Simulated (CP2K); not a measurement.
# Core excitations of 1,4-difluorobenzene, part 2 of 2

Wanted: line positions and strengths at the C K edge of 1,4-difluorobenzene.

CP2K 2026.2; core excitations of 1,4-difluorobenzene by linear-response TDDFT with core-valence separation.

So far. Step 2 (Geometry): The optimisation converged. Bond lengths (Å): F1–C2 1.363, C2–C3 1.391, C2–C8 1.391, C3–C4 1.396, C4–C5 1.391, C5–F6 1.363, C5–C7 1.391, C7–C8 1.396, C–H 1.088.

## 4. GW2X correction, C K edge

Level of this step: core excitations by linear-response TDDFT with core-valence separation, all-electron GAPW, PBEh(45%), GW2X correction of the core level (CP2K).

Changed: GW2X switched on. The orbitals of the earlier run with this functional and basis are copied in, so most of the SCF is skipped.

run.inp reads:

```
&GLOBAL
  PROJECT mol
  RUN_TYPE ENERGY
  PRINT_LEVEL LOW
  PREFERRED_DIAG_LIBRARY SCALAPACK
&END GLOBAL
&FORCE_EVAL
  &DFT
    BASIS_SET_FILE_NAME EMSL_BASIS_SETS
    POTENTIAL_FILE_NAME POTENTIAL
    AUTO_BASIS RI_XAS MEDIUM
    CHARGE 0
    &MGRID
      CUTOFF 300
      REL_CUTOFF 50
      NGRIDS 5
    &END MGRID
    &QS
      METHOD GAPW
    &END QS
    &POISSON
      PERIODIC NONE
      PSOLVER WAVELET
    &END POISSON
    &SCF
      SCF_GUESS RESTART
      EPS_SCF 1.0E-07
      MAX_SCF 60
    &END SCF
    &XC
      &XC_FUNCTIONAL
        &HYB_GGA_XC_PBEH
          _BETA 0.45
        &END HYB_GGA_XC_PBEH
      &END XC_FUNCTIONAL
      &HF
        FRACTION 0.45
        &MEMORY
          MAX_MEMORY 6000
        &END MEMORY
      &END HF
    &END XC
    &XAS_TDP
      &DONOR_STATES
        DEFINE_EXCITED BY_INDEX
        ATOM_LIST 2 3
        STATE_TYPES 1s 1s
        N_SEARCH 8
        LOCALIZE
      &END DONOR_STATES
      TAMM_DANCOFF T
      N_EXCITED 30
      GRID C 150 200
      &KERNEL
        RI_REGION 3
        &XC_FUNCTIONAL
          &HYB_GGA_XC_PBEH
            _BETA 0.45
          &END HYB_GGA_XC_PBEH
        &END XC_FUNCTIONAL
        &EXACT_EXCHANGE
          FRACTION 0.45
        &END EXACT_EXCHANGE
      &END KERNEL
      &GW2X
      &END GW2X
    &END XAS_TDP
    &LOCALIZE
    &END LOCALIZE
  &END DFT
  &SUBSYS
    &CELL
      ABC 14 14 14
      PERIODIC NONE
    &END CELL
    &TOPOLOGY
      &CENTER_COORDINATES
      &END CENTER_COORDINATES
    &END TOPOLOGY
    &COORD
      F     2.715097    0.181087   -0.091245
      C     1.356180    0.091074   -0.046013
      C     0.614493    1.267410   -0.016051
      C    -0.777849    1.173674    0.031329
      C    -1.356180   -0.091074    0.046013
      F    -2.715097   -0.181087    0.091245
      C    -0.614493   -1.267410    0.016051
      C     0.777849   -1.173674   -0.031329
      H     1.121166    2.230602   -0.031632
      H    -1.410447    2.059062    0.057934
      H    -1.121166   -2.230602    0.031632
      H     1.410447   -2.059062   -0.057934
    &END COORD
    &KIND F
      BASIS_SET aug-cc-pVDZ
      POTENTIAL ALL
    &END KIND
    &KIND C
      BASIS_SET aug-cc-pVDZ
      POTENTIAL ALL
    &END KIND
    &KIND H
      BASIS_SET aug-cc-pVDZ
      POTENTIAL ALL
    &END KIND
  &END SUBSYS
&END FORCE_EVAL
```

Launch:

```console
$ OMP_NUM_THREADS=2 cp2k.psmp -i run.inp -o run.out
```

Numbers of over 12 decimals in the logs are rounded to 6 here.

The program printed:

```text
 [... SCF ...]
 Total energy:                                              -430.334395
 [...]
  # Start of calculations for donor state of type 1s for atom   2 of kind C
    The following localized MO(s) have been associated with the donor state(s)
    based on the overlap with the components of a minimal STO basis:
                                             Spin   MO index     overlap(sum)
                                                1          3          0.98490
    The next best overlap for spin 1 is 0.00000 for MO with index    1
    Mulliken population analysis retricted to the associated MO(s) yields:
                                                  Spin  MO index     charge
                                                     1         3      0.984
    - GW2X correction for donor MO with spin  1 and MO index    3:
                             iteration                convergence (eV)
                                     1                       11.137628
                                     2                        2.105921
                                     3                        0.028736
                                     4                        0.000005
      Final GW2X shift for this donor MO (eV):   5.821311
    Calculations done:
    First singlet XAS excitation energy (eV):                289.556491
    Ionization potentials for XPS (GW2X):                    294.536098
  # Start of calculations for donor state of type 1s for atom   3 of kind C
    The following localized MO(s) have been associated with the donor state(s)
    based on the overlap with the components of a minimal STO basis:
                                             Spin   MO index     overlap(sum)
                                                1          5          0.98022
    The next best overlap for spin 1 is 0.00000 for MO with index    1
    Mulliken population analysis retricted to the associated MO(s) yields:
                                                  Spin  MO index     charge
                                                     1         5      0.979
    - GW2X correction for donor MO with spin  1 and MO index    5:
                             iteration                convergence (eV)
                                     1                       11.137566
                                     2                        2.141209
                                     3                        0.030201
                                     4                        0.000005
      Final GW2X shift for this donor MO (eV):   5.795575
    Calculations done:
    First singlet XAS excitation energy (eV):                287.340277
    Ionization potentials for XPS (GW2X):                    292.587825
  !===========================================================================!
  !     End of TDDFPT driven X-rays absorption spectroscopy calculations      !
  !===========================================================================!
 ENERGY| Total FORCE_EVAL ( QS ) energy [hartree]           -428.434253
```

Elapsed: 33 s, on 2 threads of Arm Neoverse V2, shared host; peak memory 2.9 GiB; 60 s of CPU time.

The closing ENERGY line (-428.434 Ha) differs from the SCF total energy (-430.334 Ha); it is printed after the GW2X step and isn't used here.

Against PBEh(45%) in aug-cc-pVDZ, the leading lines move by +5.82 eV (C2, to 289.56) and +5.79 eV (C3, to 287.34).

| atom | GW2X shift (eV) | core ionisation energy (eV) | leading line (eV) | term value (eV) |
| --- | --- | --- | --- | --- |
| C2 | 5.82 | 294.54 | 289.56 | 4.98 |
| C3 | 5.80 | 292.59 | 287.34 | 5.25 |

## 5. Another functional, C K edge

Changed: functional from PBEh(45%) to PBE0.

run.inp reads:

```
&GLOBAL
  PROJECT mol
  RUN_TYPE ENERGY
  PRINT_LEVEL LOW
  PREFERRED_DIAG_LIBRARY SCALAPACK
&END GLOBAL
&FORCE_EVAL
  &DFT
    BASIS_SET_FILE_NAME EMSL_BASIS_SETS
    POTENTIAL_FILE_NAME POTENTIAL
    AUTO_BASIS RI_XAS MEDIUM
    CHARGE 0
    &MGRID
      CUTOFF 300
      REL_CUTOFF 50
      NGRIDS 5
    &END MGRID
    &QS
      METHOD GAPW
    &END QS
    &POISSON
      PERIODIC NONE
      PSOLVER WAVELET
    &END POISSON
    &SCF
      SCF_GUESS ATOMIC
      EPS_SCF 1.0E-07
      MAX_SCF 60
    &END SCF
    &XC
      &XC_FUNCTIONAL
        &HYB_GGA_XC_PBEH
        &END HYB_GGA_XC_PBEH
      &END XC_FUNCTIONAL
      &HF
        FRACTION 0.25
        &MEMORY
          MAX_MEMORY 6000
        &END MEMORY
      &END HF
    &END XC
    &XAS_TDP
      &DONOR_STATES
        DEFINE_EXCITED BY_INDEX
        ATOM_LIST 2 3
        STATE_TYPES 1s 1s
        N_SEARCH 8
        LOCALIZE
      &END DONOR_STATES
      TAMM_DANCOFF T
      N_EXCITED 30
      GRID C 150 200
      &KERNEL
        RI_REGION 3
        &XC_FUNCTIONAL
          &HYB_GGA_XC_PBEH
          &END HYB_GGA_XC_PBEH
        &END XC_FUNCTIONAL
        &EXACT_EXCHANGE
          FRACTION 0.25
        &END EXACT_EXCHANGE
      &END KERNEL
    &END XAS_TDP
    &LOCALIZE
    &END LOCALIZE
  &END DFT
  &SUBSYS
    &CELL
      ABC 14 14 14
      PERIODIC NONE
    &END CELL
    &TOPOLOGY
      &CENTER_COORDINATES
      &END CENTER_COORDINATES
    &END TOPOLOGY
    &COORD
      F     2.715097    0.181087   -0.091245
      C     1.356180    0.091074   -0.046013
      C     0.614493    1.267410   -0.016051
      C    -0.777849    1.173674    0.031329
      C    -1.356180   -0.091074    0.046013
      F    -2.715097   -0.181087    0.091245
      C    -0.614493   -1.267410    0.016051
      C     0.777849   -1.173674   -0.031329
      H     1.121166    2.230602   -0.031632
      H    -1.410447    2.059062    0.057934
      H    -1.121166   -2.230602    0.031632
      H     1.410447   -2.059062   -0.057934
    &END COORD
    &KIND F
      BASIS_SET aug-cc-pVDZ
      POTENTIAL ALL
    &END KIND
    &KIND C
      BASIS_SET aug-cc-pVDZ
      POTENTIAL ALL
    &END KIND
    &KIND H
      BASIS_SET aug-cc-pVDZ
      POTENTIAL ALL
    &END KIND
  &END SUBSYS
&END FORCE_EVAL
```

The program printed:

```text
 [... SCF ...]
 Total energy:                                              -430.314063
 [...]
  # Start of calculations for donor state of type 1s for atom   2 of kind C
    The following localized MO(s) have been associated with the donor state(s)
    based on the overlap with the components of a minimal STO basis:
                                             Spin   MO index     overlap(sum)
                                                1          3          0.98154
[...]
Mulliken population analysis retricted to the associated MO(s) yields:
                                                  Spin  MO index     charge
                                                     1         5      0.974
    Calculations done:
    First singlet XAS excitation energy (eV):                275.893441
  !===========================================================================!
  !     End of TDDFPT driven X-rays absorption spectroscopy calculations      !
  !===========================================================================!
 ENERGY| Total FORCE_EVAL ( QS ) energy [hartree]           -430.314063
```

It took 85 s on 2 threads; peak memory 2.7 GiB; 2.5 min of CPU time.

Against PBEh(45%) in aug-cc-pVDZ, the leading lines move by -5.52 eV (C2, to 278.22) and -5.66 eV (C3, to 275.89); the strength of C2's goes from 0.0602 to 0.0465. The next line of C2 over the strength cut lies 2.04 eV higher, against 2.47.

## 6. Another basis, C K edge

Changed: basis from aug-cc-pVDZ to pc-2.

run.inp reads:

```
&GLOBAL
  PROJECT mol
  RUN_TYPE ENERGY
  PRINT_LEVEL LOW
  PREFERRED_DIAG_LIBRARY SCALAPACK
&END GLOBAL
&FORCE_EVAL
  &DFT
    BASIS_SET_FILE_NAME EMSL_BASIS_SETS
    POTENTIAL_FILE_NAME POTENTIAL
    AUTO_BASIS RI_XAS MEDIUM
    CHARGE 0
    &MGRID
      CUTOFF 300
      REL_CUTOFF 50
      NGRIDS 5
    &END MGRID
    &QS
      METHOD GAPW
    &END QS
    &POISSON
      PERIODIC NONE
      PSOLVER WAVELET
    &END POISSON
    &SCF
      SCF_GUESS ATOMIC
      EPS_SCF 1.0E-07
      MAX_SCF 60
    &END SCF
    &XC
      &XC_FUNCTIONAL
        &HYB_GGA_XC_PBEH
          _BETA 0.45
        &END HYB_GGA_XC_PBEH
      &END XC_FUNCTIONAL
      &HF
        FRACTION 0.45
        &MEMORY
          MAX_MEMORY 6000
        &END MEMORY
      &END HF
    &END XC
    &XAS_TDP
      &DONOR_STATES
        DEFINE_EXCITED BY_INDEX
        ATOM_LIST 2 3
        STATE_TYPES 1s 1s
        N_SEARCH 8
        LOCALIZE
      &END DONOR_STATES
      TAMM_DANCOFF T
      N_EXCITED 30
      GRID C 150 200
      &KERNEL
        RI_REGION 3
        &XC_FUNCTIONAL
          &HYB_GGA_XC_PBEH
            _BETA 0.45
          &END HYB_GGA_XC_PBEH
        &END XC_FUNCTIONAL
        &EXACT_EXCHANGE
          FRACTION 0.45
        &END EXACT_EXCHANGE
      &END KERNEL
    &END XAS_TDP
    &LOCALIZE
    &END LOCALIZE
  &END DFT
  &SUBSYS
    &CELL
      ABC 14 14 14
      PERIODIC NONE
    &END CELL
    &TOPOLOGY
      &CENTER_COORDINATES
      &END CENTER_COORDINATES
    &END TOPOLOGY
    &COORD
      F     2.715097    0.181087   -0.091245
      C     1.356180    0.091074   -0.046013
      C     0.614493    1.267410   -0.016051
      C    -0.777849    1.173674    0.031329
      C    -1.356180   -0.091074    0.046013
      F    -2.715097   -0.181087    0.091245
      C    -0.614493   -1.267410    0.016051
      C     0.777849   -1.173674   -0.031329
      H     1.121166    2.230602   -0.031632
      H    -1.410447    2.059062    0.057934
      H    -1.121166   -2.230602    0.031632
      H     1.410447   -2.059062   -0.057934
    &END COORD
    &KIND F
      BASIS_SET pc-2
      POTENTIAL ALL
    &END KIND
    &KIND C
      BASIS_SET pc-2
      POTENTIAL ALL
    &END KIND
    &KIND H
      BASIS_SET pc-2
      POTENTIAL ALL
    &END KIND
  &END SUBSYS
&END FORCE_EVAL
```

The program printed:

```text
 [... SCF ...]
 Total energy:                                              -430.447140
 [...]
  # Start of calculations for donor state of type 1s for atom   2 of kind C
    The following localized MO(s) have been associated with the donor state(s)
    based on the overlap with the components of a minimal STO basis:
                                             Spin   MO index     overlap(sum)
                                                1          3          0.99867
[...]
Mulliken population analysis retricted to the associated MO(s) yields:
                                                  Spin  MO index     charge
                                                     1         5      0.999
    Calculations done:
    First singlet XAS excitation energy (eV):                281.247684
  !===========================================================================!
  !     End of TDDFPT driven X-rays absorption spectroscopy calculations      !
  !===========================================================================!
 ENERGY| Total FORCE_EVAL ( QS ) energy [hartree]           -430.447140
```

The job ended after 1.9 min (2 threads; peak memory 4.6 GiB; 3.5 min of CPU time).

Against PBEh(45%) in aug-cc-pVDZ, the leading lines move by -0.32 eV (C2, to 283.42) and -0.30 eV (C3, to 281.25); the strength of C2's goes from 0.0602 to 0.0642. The next line of C2 over the strength cut lies 2.59 eV higher, against 2.47.

| atom | energy (eV) | states | strength, one atom |
| --- | --- | --- | --- |
| C2 (bonded to 2 C and F), 2 alike | 283.42 | 1 | 0.0642 |
|  | 286.01 | 1 | 0.0507 |
|  | 288.95 | 1 | 0.0020 |
|  | 289.42 | 1 | 0.0015 |
| C3 (bonded to 2 C and H), 4 alike | 281.25 | 1 | 0.0525 |
|  | 284.69 | 1 | 0.0174 |
|  | 286.49 | 1 | 0.0038 |
|  | 286.72 | 1 | 0.0016 |

## 7. Scalar relativity, C K edge

Changed: relativity from none to ZORA.

run.inp reads:

```
&GLOBAL
  PROJECT mol
  RUN_TYPE ENERGY
  PRINT_LEVEL LOW
  PREFERRED_DIAG_LIBRARY SCALAPACK
&END GLOBAL
&FORCE_EVAL
  &DFT
    BASIS_SET_FILE_NAME EMSL_BASIS_SETS
    POTENTIAL_FILE_NAME POTENTIAL
    AUTO_BASIS RI_XAS MEDIUM
    CHARGE 0
    &MGRID
      CUTOFF 300
      REL_CUTOFF 50
      NGRIDS 5
    &END MGRID
    &QS
      METHOD GAPW
    &END QS
    &POISSON
      PERIODIC NONE
      PSOLVER WAVELET
    &END POISSON
    &SCF
      SCF_GUESS ATOMIC
      EPS_SCF 1.0E-07
      MAX_SCF 60
    &END SCF
    &RELATIVISTIC
      METHOD ZORA
      ZORA_TYPE MP
      TRANSFORMATION ATOM
    &END RELATIVISTIC
    &XC
      &XC_FUNCTIONAL
        &HYB_GGA_XC_PBEH
          _BETA 0.45
        &END HYB_GGA_XC_PBEH
      &END XC_FUNCTIONAL
      &HF
        FRACTION 0.45
        &MEMORY
          MAX_MEMORY 6000
        &END MEMORY
      &END HF
    &END XC
    &XAS_TDP
      &DONOR_STATES
        DEFINE_EXCITED BY_INDEX
        ATOM_LIST 2 3
        STATE_TYPES 1s 1s
        N_SEARCH 8
        LOCALIZE
      &END DONOR_STATES
      TAMM_DANCOFF T
      N_EXCITED 30
      GRID C 150 200
      &KERNEL
        RI_REGION 3
        &XC_FUNCTIONAL
          &HYB_GGA_XC_PBEH
            _BETA 0.45
          &END HYB_GGA_XC_PBEH
        &END XC_FUNCTIONAL
        &EXACT_EXCHANGE
          FRACTION 0.45
        &END EXACT_EXCHANGE
      &END KERNEL
    &END XAS_TDP
    &LOCALIZE
    &END LOCALIZE
  &END DFT
  &SUBSYS
    &CELL
      ABC 14 14 14
      PERIODIC NONE
    &END CELL
    &TOPOLOGY
      &CENTER_COORDINATES
      &END CENTER_COORDINATES
    &END TOPOLOGY
    &COORD
      F     2.715097    0.181087   -0.091245
      C     1.356180    0.091074   -0.046013
      C     0.614493    1.267410   -0.016051
      C    -0.777849    1.173674    0.031329
      C    -1.356180   -0.091074    0.046013
      F    -2.715097   -0.181087    0.091245
      C    -0.614493   -1.267410    0.016051
      C     0.777849   -1.173674   -0.031329
      H     1.121166    2.230602   -0.031632
      H    -1.410447    2.059062    0.057934
      H    -1.121166   -2.230602    0.031632
      H     1.410447   -2.059062   -0.057934
    &END COORD
    &KIND F
      BASIS_SET aug-cc-pVDZ
      POTENTIAL ALL
    &END KIND
    &KIND C
      BASIS_SET aug-cc-pVDZ
      POTENTIAL ALL
    &END KIND
    &KIND H
      BASIS_SET aug-cc-pVDZ
      POTENTIAL ALL
    &END KIND
  &END SUBSYS
&END FORCE_EVAL
```

The program printed:

```text
 [... SCF ...]
 Total energy:                                              -430.691329
 [...]
  # Start of calculations for donor state of type 1s for atom   2 of kind C
    The following localized MO(s) have been associated with the donor state(s)
    based on the overlap with the components of a minimal STO basis:
                                             Spin   MO index     overlap(sum)
                                                1          3          0.96851
[...]
Mulliken population analysis retricted to the associated MO(s) yields:
                                                  Spin  MO index     charge
                                                     1         5      0.962
    Calculations done:
    First singlet XAS excitation energy (eV):                281.734978
  !===========================================================================!
  !     End of TDDFPT driven X-rays absorption spectroscopy calculations      !
  !===========================================================================!
 ENERGY| Total FORCE_EVAL ( QS ) energy [hartree]           -430.691329
```

Run time: 92 s. Hardware: 2 threads; peak memory 2.7 GiB.

Against PBEh(45%) in aug-cc-pVDZ, the leading lines move by +0.27 eV (C2, to 284.01) and +0.19 eV (C3, to 281.74). The next line of C2 over the strength cut lies 2.52 eV higher, against 2.47.

## 8. The C K edge level by level

| level | exact exchange (%) | C2 (eV) | C3 (eV) |
| --- | --- | --- | --- |
| PBE0 | 25 | 278.22 | 275.89 |
| PBEh(45%) | 45 | 283.74 | 281.55 |
| PBEh(45%) + GW2X | 45 | 289.56 | 287.34 |

Leading lines.

## 9. What came out

```json
{
 "C 1s ionisation energy, PBEh(45%) + GW2X": "C2 294.54 and C3 292.59 eV",
 "C K edge, leading lines, PBEh(45%) + GW2X": "C2 289.56 eV and C3 287.34 eV"
}
```

**Reading.** ZORA raises the C K line by 0.27 eV in this basis. At the C K edge the leading line of C2 moves from 278.2 eV (PBE0) to 283.7 eV (PBEh(45%)); with GW2X it lies at 289.6 eV (PBEh(45%)). At PBEh(45%) + GW2X the leading lines run from C3 (bonded to 2 C and H) to C2 (bonded to 2 C and F) over 2.22 eV. Lines are vertical, at one geometry, with no vibrational structure. GW2X ionisation energies and lines can be off by 1 to 2 eV either way, and a good line position may hide errors that cancel. These values hold no scalar relativity, about 0.1 eV for C 1s. Rydberg lines, and the discretised continuum above threshold, depend on the basis and the box.

[Banner, clock and machine lines of the logs are left out without a mark of their own.]

[Logs are printed without paths, hosts, clocks, repeated set-up lines and the standing remarks that a program may print on its own settings, such as how far it seeks lower states.]

[Hosts, paths, dates, database ids (printed as entryN), source tags and the programs' standing remarks are cut or masked in the printed files.]
